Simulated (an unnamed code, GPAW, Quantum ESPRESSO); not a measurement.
# Graphene with a vacancy in every 18 sites: bands and core levels, part 2 of 8

Wanted: the XPS lines and the band structure of graphene with a vacancy in every 18 sites.

unnamed code, Quantum ESPRESSO 7.5 and GPAW 26.7.0; DFT, PBE, plane-wave PAW, default files, scalar-relativistic (the session's first sound run).

So far, work function, upper face (eV): step 2 (the plain sheet) 4.25.

## (3) Relaxation

System of this step: C. The cell holds 17 atoms: 17 C. Its edges and angles: a = 7.401 Å, b = 7.401 Å, c = 14.043 Å, α = 90.0°, β = 90.0°, γ = 120.0°. It derives from C. How the cell was made: modified sheet; atom removed. Vacuum lies along c.

The cut or typed positions aren't at rest, and spectra shift with geometry, so the relaxation comes first. A dipole correction cancels the field between unlike faces.

The input, input.yaml:

```yaml
crystal:
  lattice:
    - [7.401, 0.0, 0.0]
    - [-3.7005, 6.4094540134, 0.0]
    - [0.0, 0.0, 14.0431945547]
  atoms:
    - { symbol: C, position: [0.449080464, 0.890964376, 0.501537918], spin: 0.3 }
    - { symbol: C, position: [0.112321416, 0.224670504, 0.501316001] }
    - { symbol: C, position: [0.778377659, 0.223656499, 0.5012266], spin: 0.3 }
    - { symbol: C, position: [0.890669891, 0.110809679, 0.501158223], spin: 0.3 }
    - { symbol: C, position: [0.44644301, 0.222170858, 0.501053552], spin: 0.3 }
    - { symbol: C, position: [0.555318995, 0.443195256, 0.50062403], spin: 0.3 }
    - { symbol: C, position: [0.108295058, 0.88579815, 0.500408792] }
    - { symbol: C, position: [0.77649776, 0.554391559, 0.500401294] }
    - { symbol: C, position: [0.219315604, 0.777440209, 0.500259351], spin: 0.3 }
    - { symbol: C, position: [0.775855212, 0.887497961, 0.500221204] }
    - { symbol: C, position: [0.888829564, 0.779068345, 0.500117878] }
    - { symbol: C, position: [0.223159375, 0.442980436, 0.49994075] }
    - { symbol: C, position: [0.559722211, 0.778734957, 0.499911109], spin: 0.3 }
    - { symbol: C, position: [0.440743875, 0.555899729, 0.49955515] }
    - { symbol: C, position: [0.114472598, 0.559343966, 0.49923619] }
    - { symbol: C, position: [0.221642615, 0.112904543, 0.498819054], spin: 0.3 }
    - { symbol: C, position: [0.889673173, 0.443529236, 0.498462082], spin: 0.3 }
magnetization:
  spin_polarized: true
kpoints:
  mp_grid: { grid: [6, 6, 1] }
scf:
  occupations: { method: fermi_dirac, width: 0.03 }
  n_extra_bands: 14
hamiltonian:
  xc: pbe
  pseudopotentials: { kind: paw }
output:
  forces: true
  write_potential: true
  volumetric_format: []
efield:
  axis: 3
  dipole_correction: true
relax:
  f_tol: 0.03
  max_steps: 45
```

Launch:

```
$ dft run input.yaml --threads 8 --pin off --max-ram 22528MiB --backend cpu --events-out ev --progress --plain --runs-dir out
```

Numbers of over 12 decimals in the logs are rounded to 6 here.

The program printed:

```text
Warning: the band count 48 (scf.n_extra_bands) hosts the net moment |M| = 2.7000 μB (N_el = 68) but caps the reachable moment at 2·n_bands − N_el = 28.0000 μB, below the 53 bands that the automatic rule leaves for it — a moment growing past the seed, or the majority channel's smearing tail, pins there with fewer empty majority states than that count leaves; raise or omit scf.n_extra_bands unless the cap is intended
[...]
Crystal: 17 atoms, lattice volume = 666.158 Å³
Basis set: ecut = 420 eV, 13139 PW (Γ), exchange–correlation on 100×100×192 points (8 copies of the dense FFT grid, shifted against one another)
Bands: 48, of which v1, the nominal top of the filled ones, is band 34 counted from 1 (33 counted from 0)
Symmetry: 1 space group operations
k-points: 20 of 36 (time reversal used)
[...]
Starting moments: Σ|m| = 2.7 μB on 9 of 17 sites
[...]
SCF iter   1: F=—  HF=-4266.111868 eV  |F-HF|=—  |Δ(HF+E_count)|=         —  Δρ=3.31e-2 (↑2.81e-2 ↓3.31e-2)  dr2=2.42e1  dr2_m=2.00e-1  M=0.692 μB ∫|m|=0.785 μB  β_m=0.30  ethr=3.10e-3  p=0.000 e·Å  D=5.85e-9 V/Å  ΔV_dip=-0.00 eV  dr2_dipole=9.40e-6  V_vac-E_F(+/−)=8.01/8.01 eV  ⟨swp⟩=16.6  Hψ=13495  notcnv=0  defer=34
efield: sawtooth ramp at fractional position 0.9500 (placed from the atoms, in the widest stretch of the axis that holds none; the zero of the levels goes with the place), width 0.1000; the density the first Hamiltonian is built on has a dipole p = 0.000 e·Å; the dipole correction subtracts the counter field D = 5.85e-9 V/Å, which shifts the + side's vacuum level by -0.00 eV against the − side's; the planar-averaged density in the ramp window peaks in size at 1.9e-7 e/Å³
[...]
spin=Collinear: LDOS preconditioning applied to the charge; magnetization (m = ρ↑ − ρ↓) channel mixes plain (no charge-response kernel on spin).
SCF iter   2: F=—  HF=-4261.085930 eV  |F-HF|=—  |Δ(HF+E_count)|=    5.03e0  Δρ=2.18e-2 (↑1.84e-2 ↓2.18e-2)  dr2=1.08e1  dr2_m=1.09e-1  M=0.646 μB ∫|m|=0.728 μB  β_m=0.30  ethr=3.10e-3  p=-0.004 e·Å  D=-1.07e-3 V/Å  ΔV_dip=0.01 eV  dr2_dipole=1.31e-5  V_vac-E_F(+/−)=7.02/7.01 eV  ⟨swp⟩=2.2  Hψ=3868  notcnv=0  defer=301  κ⁻¹=1.0e0(r=1)
[...]
SCF iter   9: F=—  HF=-4257.629558 eV  |F-HF|=—  |Δ(HF+E_count)|=   3.40e-3  Δρ=9.04e-4 (↑9.04e-4 ↓8.43e-4)  dr2=1.94e-4  dr2_m=4.63e-3  M=0.872 μB ∫|m|=0.925 μB  β_m=1.20  ethr=2.50e-7  p=-0.004 e·Å  D=-1.04e-3 V/Å  ΔV_dip=0.01 eV  dr2_dipole=1.60e-10  V_vac-E_F(+/−)=4.82/4.80 eV  ⟨swp⟩=2.7  Hψ=3336  notcnv=0  defer=283
[...]
spin-set hold released at iteration 9 (site moments contracting): the magnetisation degrees of freedom join the quasi-Newton model from the next iteration; the mixer history was flushed
SCF iter  10: F=—  HF=-4257.636931 eV  |F-HF|=—  |Δ(HF+E_count)|=   7.37e-3  Δρ=7.58e-4 (↑7.58e-4 ↓5.61e-4)  dr2=4.36e-3  dr2_m=1.93e-3  M=0.983 μB ∫|m|=1.106 μB  β_m=0.47  ethr=2.50e-7  p=-0.004 e·Å  D=-1.04e-3 V/Å  ΔV_dip=0.01 eV  dr2_dipole=1.78e-8  V_vac-E_F(+/−)=4.82/4.80 eV  ⟨swp⟩=3.0  Hψ=4405  notcnv=0  defer=282
density mixer auto → msr1: a metal under ldos (density of states about μ 0.67 of a free-electron gas's, 68 screened modes)
SCF iter  11: F=—  HF=-4257.637711 eV  |F-HF|=—  |Δ(HF+E_count)|=   7.80e-4  Δρ=6.35e-4 (↑6.35e-4 ↓4.69e-4)  dr2=3.43e-3  dr2_m=1.40e-3  M=1.001 μB ∫|m|=1.141 μB  β_m=0.74  ethr=2.50e-7  p=-0.004 e·Å  D=-1.02e-3 V/Å  ΔV_dip=0.01 eV  dr2_dipole=1.00e-8  V_vac-E_F(+/−)=4.81/4.79 eV  ⟨swp⟩=2.0  Hψ=3341  notcnv=0  defer=282
[...]
SCF iter  16: F=-4257.640018 eV  HF=-4257.640016 eV  |F-HF|=2.42e-6  |Δ(HF+E_count)|=   1.07e-5  Δρ=1.15e-5 (↑1.15e-5 ↓6.17e-6)  dr2=2.24e-6  dr2_m=1.33e-7  M=1.125 μB ∫|m|=1.416 μB  ethr=1.70e-8  p=-0.003 e·Å  D=-9.08e-4 V/Å  ΔV_dip=0.01 eV  dr2_dipole=3.62e-10  V_vac-E_F(+/−)=4.75/4.74 eV  ⟨swp⟩=10.0  Hψ=13969  notcnv=0
SCF 1 converged in 16 iterations: F = -4257.640018 eV  dr2 = 2.24e-6
[...]
relax step   1: F+E_penalty+E_count = -4257.64001830 eV  Δ(F+E_penalty+E_count) = +0.000e0 eV  max|allowed force component| = 2.638e0 eV/Å  Δτ_max = 0.0000 Å  (16 SCF iters, dr2 threshold 2.25e-5 eV, accepted)
[...]
Starting moments: Σ|m| = 2.7 μB on 9 of 17 sites; this step starts from the density that it was given
[...]
iter 1 solved again at ethr=1.03e-4 eV; its pass at ethr=3.10e-3 eV (dr2=7.04e-2 eV) is discarded
SCF iter   1: F=—  HF=-4258.021278 eV  |F-HF|=—  |Δ(HF+E_count)|=         —  Δρ=1.84e-3 (↑1.69e-3 ↓1.84e-3)  dr2=6.98e-2  dr2_m=8.84e-4  M=1.094 μB ∫|m|=1.388 μB  β_m=1.20  ethr=1.03e-4  p=-0.003 e·Å  D=-9.08e-4 V/Å  ΔV_dip=0.01 eV  dr2_dipole=6.11e-6  V_vac-E_F(+/−)=4.76/4.75 eV  ⟨swp⟩=1.8  Hψ=7141  notcnv=0  defer=298
efield: sawtooth ramp at fractional position 0.9500 (handed on by an earlier solve), width 0.1000; the density the first Hamiltonian is built on has a dipole p = -0.003 e·Å; the dipole correction subtracts the counter field D = -9.08e-4 V/Å, which shifts the + side's vacuum level by +0.01 eV against the − side's; the planar-averaged density in the ramp window peaks in size at 2.6e-7 e/Å³
[...]
SCF iter   2: F=—  HF=-4258.010096 eV  |F-HF|=—  |Δ(HF+E_count)|=   1.12e-2  Δρ=1.11e-3 (↑1.11e-3 ↓1.11e-3)  dr2=2.75e-2  dr2_m=1.83e-4  M=1.056 μB ∫|m|=1.349 μB  β_m=0.48  ethr=1.03e-4  p=-0.003 e·Å  D=-8.30e-4 V/Å  ΔV_dip=0.01 eV  dr2_dipole=7.64e-6  V_vac-E_F(+/−)=4.76/4.75 eV  ⟨swp⟩=2.6  Hψ=1903  notcnv=0  defer=298
[...]
SCF iter   8: F=-4258.004944 eV  HF=-4258.004947 eV  |F-HF|=3.39e-6  |Δ(HF+E_count)|=   1.49e-5  Δρ=2.18e-5 (↑2.18e-5 ↓1.74e-5)  dr2=1.30e-5  dr2_m=2.35e-7  M=0.966 μB ∫|m|=1.208 μB  ethr=7.06e-8  p=0.001 e·Å  D=1.85e-4 V/Å  ΔV_dip=-0.00 eV  dr2_dipole=1.84e-8  V_vac-E_F(+/−)=4.75/4.75 eV  ⟨swp⟩=8.8  Hψ=14778  notcnv=0
SCF 2 converged in 8 iterations: F = -4258.004944 eV  dr2 = 1.30e-5
relax step   2: F+E_penalty+E_count = -4258.00494362 eV  Δ(F+E_penalty+E_count) = -3.649e-1 eV  max|allowed force component| = 1.424e0 eV/Å  Δτ_max = 0.0364 Å  (8 SCF iters, dr2 threshold 1.00e-4 eV, accepted)
SCF iter   1: F=—  HF=-4258.178975 eV  |F-HF|=—  |Δ(HF+E_count)|=         —  Δρ=1.95e-3 (↑1.72e-3 ↓1.95e-3)  dr2=8.18e-2  dr2_m=7.82e-4  M=0.960 μB ∫|m|=1.199 μB  β_m=1.20  ethr=7.71e-4  p=0.001 e·Å  D=1.85e-4 V/Å  ΔV_dip=-0.00 eV  dr2_dipole=3.45e-7  V_vac-E_F(+/−)=4.75/4.75 eV  ⟨swp⟩=5.0  Hψ=4855  notcnv=0  defer=298
[...]
SCF iter   9: F=-4258.158188 eV  HF=-4258.158187 eV  |F-HF|=1.12e-6  |Δ(HF+E_count)|=   3.80e-6  Δρ=6.15e-6 (↑4.71e-6 ↓6.15e-6)  dr2=6.12e-7  dr2_m=6.30e-8  M=0.865 μB ∫|m|=1.082 μB  ethr=7.55e-9  p=-0.000 e·Å  D=-3.05e-5 V/Å  ΔV_dip=0.00 eV  dr2_dipole=1.27e-11  V_vac-E_F(+/−)=4.72/4.72 eV  ⟨swp⟩=8.0  Hψ=13664  notcnv=0
SCF 3 converged in 9 iterations: F = -4258.158188 eV  dr2 = 6.12e-7
[...]
relax step   3: F+E_penalty+E_count = -4258.15818824 eV  Δ(F+E_penalty+E_count) = -1.532e-1 eV  max|allowed force component| = 9.671e-2 eV/Å  Δτ_max = 0.0385 Å  (9 SCF iters, dr2 threshold 1.00e-4 eV, accepted)
SCF iter   1: F=—  HF=-4258.159460 eV  |F-HF|=—  |Δ(HF+E_count)|=         —  Δρ=2.09e-4 (↑1.80e-4 ↓2.09e-4)  dr2=5.77e-4  dr2_m=1.43e-5  M=0.861 μB ∫|m|=1.078 μB  β_m=1.20  ethr=2.27e-5  p=-0.000 e·Å  D=-3.05e-5 V/Å  ΔV_dip=0.00 eV  dr2_dipole=2.66e-9  V_vac-E_F(+/−)=4.72/4.72 eV  ⟨swp⟩=3.8  Hψ=4330  notcnv=0  defer=300
[...]
spin=Collinear: Resta preconditioning applied to the charge; magnetization (m = ρ↑ − ρ↓) channel mixes plain (no charge-response kernel on spin).
SCF iter   2: F=—  HF=-4258.159389 eV  |F-HF|=—  |Δ(HF+E_count)|=   7.11e-5  Δρ=1.21e-4 (↑1.21e-4 ↓1.18e-4)  dr2=1.69e-4  dr2_m=1.12e-6  M=0.859 μB ∫|m|=1.076 μB  β_m=1.20  ethr=8.49e-7  p=-0.000 e·Å  D=-2.27e-5 V/Å  ΔV_dip=0.00 eV  dr2_dipole=3.04e-9  V_vac-E_F(+/−)=4.72/4.72 eV  ⟨swp⟩=2.5  Hψ=3416  notcnv=0  defer=300  κ⁻¹=1.0e0(r=1)
density mixer auto → broyden: gapped, with many states about μ (density of states about μ 0.63 of a free-electron gas's, 68 screened modes)
SCF iter   3: F=—  HF=-4258.159357 eV  |F-HF|=—  |Δ(HF+E_count)|=   3.20e-5  Δρ=5.67e-5 (↑5.67e-5 ↓5.67e-5)  dr2=3.20e-5  dr2_m=4.38e-7  M=0.858 μB ∫|m|=1.074 μB  β_m=1.20  ethr=2.48e-7  p=-0.000 e·Å  D=-1.01e-5 V/Å  ΔV_dip=0.00 eV  dr2_dipole=2.30e-9  V_vac-E_F(+/−)=4.72/4.72 eV  ⟨swp⟩=2.8  Hψ=2895  notcnv=0  defer=300  κ⁻¹=1.8e-1(r=2)
[...]
SCF iter   8: F=-4258.159360 eV  HF=-4258.159360 eV  |F-HF|=2.29e-9  |Δ(HF+E_count)|=   6.79e-9  Δρ=5.60e-7 (↑5.58e-7 ↓5.60e-7)  dr2=3.36e-9  dr2_m=1.33e-10  M=0.857 μB ∫|m|=1.072 μB  ethr=1.61e-11  p=0.000 e·Å  D=1.14e-5 V/Å  ΔV_dip=-0.00 eV  dr2_dipole=4.63e-14  V_vac-E_F(+/−)=4.72/4.72 eV  ⟨swp⟩=5.2  Hψ=10436  notcnv=0
SCF 4 converged in 8 iterations: F = -4258.159360 eV  dr2 = 3.36e-9
relax step   4: F+E_penalty+E_count = -4258.15936045 eV  Δ(F+E_penalty+E_count) = -1.172e-3 eV  max|allowed force component| = 1.748e-2 eV/Å  Δτ_max = 0.0062 Å  (8 SCF iters, accepted)
NSCF: frozen V_eff on 20 k-points
the search or the solves at the SCF's close may have found levels that the self-consistency loop had missed (the run counts none). By its estimate they hold under 1e-12 electrons; where the run keeps them, the occupations were computed again with them
the band table was solved once a step of the walk had ended and its energy, with any forces and stress, was formed, with the checks that follow a solve (13683 applications of the Hamiltonian). They found nothing against the state; the energy, forces and stress were not computed again (output.eigenvalues in the input reference)
[...]
SCF converged after 8 iterations
Stability not checked: this state was not tested for a lower state beside it, because the mixer in use, unlike msr1, does not test its closes by its own steps (another_mixer; see scf.mixing.algorithm and scf.lower_state_search)
Magnetization: 0.8573 μB (34.4287 up, 33.5713 down)
Absolute magnetization: 1.0719 μB (∫|ρ↑−ρ↓|, with the PAW one-centre terms)
[...]
Per-site moments (μB) at R_I (Å): [(0.100217, 0.573208), (0.016710, 0.585562), (0.097022, 0.573540), (-0.00577674, 0.573540), (0.100551, 0.573206), (-0.0057654, 0.573206), (0.018627, 0.583512), (0.018601, 0.583487), (-0.00583336, 0.573562), (0.018593, 0.583485), (-0.00609885, 0.583485), (-0.00653513, 0.585551), (-0.00576015, 0.573208), (0.016892, 0.585626), (0.016691, 0.585551), (-0.00583118, 0.573525), (-0.00578366, 0.573550)]
Free energy (F): -4258.159360 eV
[...]
Internal energy: -4258.147855 eV  (E = F + TS)
E sigma→0 (E₀):  -4258.153608 eV
Entropy (-TS):   -0.011506 eV (-0.677 meV/atom)
Fermi energy:    -2.135214 eV
Dipole field:    D = 0.000012 V/Å  (p = 0.000043 e·Å, saw-weighted, corrected)
Work function:   Φ+ = 4.7166 eV   Φ− = 4.7168 eV
Levels:          The Fermi level and band energies are counted from a zero that moves with the ramp; work functions are not
[...]
--- Forces (eV/Å), atoms counted from 1 ---
  atom   1  C     -0.01163119    -0.00093579     0.00079648
  atom   2  C      0.00659172    -0.01097100     0.00067700
  atom   3  C      0.00452730     0.00092815     0.00385659
  atom   4  C     -0.00533582     0.00564635    -0.00260212
  atom   5  C     -0.00612327    -0.00750497    -0.00011338
  atom   6  C     -0.00338099    -0.01418576    -0.00067994
  atom   7  C      0.00395239     0.00614141    -0.00118468
  atom   8  C     -0.00063281    -0.00132778     0.00066179
  atom   9  C      0.01748425     0.00093615     0.00115017
  atom  10  C     -0.00239938    -0.00140030    -0.00031483
  atom  11  C      0.00053819     0.00054343     0.00157774
  atom  12  C      0.00066621     0.00145050    -0.00114177
  atom  13  C     -0.01380849     0.00366112     0.00044695
  atom  14  C      0.00974802     0.00683934    -0.00085372
  atom  15  C     -0.01116072     0.00441000     0.00018432
  atom  16  C      0.01030283     0.01042853     0.00028156
  atom  17  C      0.00066663    -0.00464903    -0.00273754
  max |Σ_I F_I| component: 1.04e-5 eV/Å
--- Band table (eV; the first three rows and the last of 40) ---
  k-point 0 ↑: bands = [... 30 lower, -6.1012, -4.7339, -1.9228, -1.8660, -1.8659, -1.4757, -1.4629, 0.1327, ... 10 higher]
  k-point 1 ↑: bands = [... 30 lower, -5.7536, -4.5834, -2.8089, -2.0505, -1.7035, -1.5207, -1.0024, 0.2365, ... 10 higher]
  k-point 2 ↑: bands = [... 30 lower, -5.0291, -4.3301, -3.7121, -2.3579, -2.2331, -1.6293, -0.1533, 0.2342, ... 10 higher]
  k-point 19 ↓: bands = [... 30 lower, -4.5113, -4.4855, -4.3052, -2.2449, -1.8693, -1.0171, 0.0022, 0.5474, ... 10 higher]
--- Relaxed structure (4 steps of the walk, 4 accepted, 0 SCFs on fresh bases) ---
  F+E_penalty+E_count = -4258.15936045 eV   max|allowed force component| = 1.748e-2 eV/Å
  atoms:
    - { symbol: C, position: [0.440948, 0.881127, 0.500215] }
    - { symbol: C, position: [0.111748, 0.223196, 0.500263] }
    - { symbol: C, position: [0.785761, 0.226278, 0.499982] }
    - { symbol: C, position: [0.886015, 0.109805, 0.500201] }
    - { symbol: C, position: [0.440899, 0.226618, 0.500509] }
    - { symbol: C, position: [0.557490, 0.443210, 0.500363] }
    - { symbol: C, position: [0.110029, 0.888413, 0.500245] }
    - { symbol: C, position: [0.778941, 0.557364, 0.500247] }
    - { symbol: C, position: [0.224227, 0.781164, 0.500191] }
    - { symbol: C, position: [0.778948, 0.888367, 0.500255] }
    - { symbol: C, position: [0.889327, 0.778055, 0.500243] }
    - { symbol: C, position: [0.222534, 0.444672, 0.500266] }
    - { symbol: C, position: [0.557498, 0.781082, 0.500281] }
    - { symbol: C, position: [0.444035, 0.555415, 0.500318] }
    - { symbol: C, position: [0.111795, 0.555406, 0.500195] }
    - { symbol: C, position: [0.224191, 0.109878, 0.500320] }
    - { symbol: C, position: [0.886033, 0.443009, 0.500154] }
```

It took 92 s on 8 threads of Arm Neoverse V2, shared host; peak memory 1.9 GiB; 12 min of CPU time.

Step by step:

| step | energy less that of the first step (eV) | largest force component (eV/Å) |
| --- | --- | --- |
| 1 | 0.0000 | 2.6384 |
| 2 | -0.3649 | 1.4236 |
| 3 | -0.5182 | 0.0967 |
| 4 | -0.5193 | 0.0175 |

The atoms that moved most (Å):

| atom | dx | dy | dz | length |
| --- | --- | --- | --- | --- |
| C1 | -0.024 | -0.063 | -0.019 | 0.070 |
| C5 | -0.057 | 0.029 | -0.008 | 0.065 |
| C3 | 0.045 | 0.017 | -0.017 | 0.051 |
| C16 | 0.030 | -0.019 | 0.021 | 0.042 |
| C17 | -0.025 | -0.003 | 0.024 | 0.035 |
| C4 | -0.031 | -0.006 | -0.013 | 0.034 |
| C9 | 0.023 | 0.024 | -0.001 | 0.033 |
| C13 | -0.025 | 0.015 | 0.005 | 0.030 |

Numbers from this step:

- free energy: -4258.1594 eV
- energy at zero smearing: -4258.1536 eV
- smearing term TS: 0.01151 eV
- Fermi energy: -2.135 eV
- magnetization: 0.8573 μB
- absolute magnetization: 1.072 μB
- symmetry operations: 1
- work function, upper face: 4.717 eV
- work function, lower face: 4.717 eV

The relaxation ends 31 meV an atom lower, with a largest force component of 0.017 eV/Å.

(Part 2 of 8 ends here.)

[Logs are printed without paths, hosts, clocks, repeated set-up lines and the standing remarks that a program may print on its own settings, such as how far it seeks lower states.]

[Hosts, paths, dates, database ids (printed as entryN), source tags and the programs' standing remarks are cut or masked in the printed files.]

[Maps of the electrostatic potential energy from the unnamed code leave out the sawtooth potential of an applied field or a dipole correction, so their vacuum need not be flat; work functions include it.]
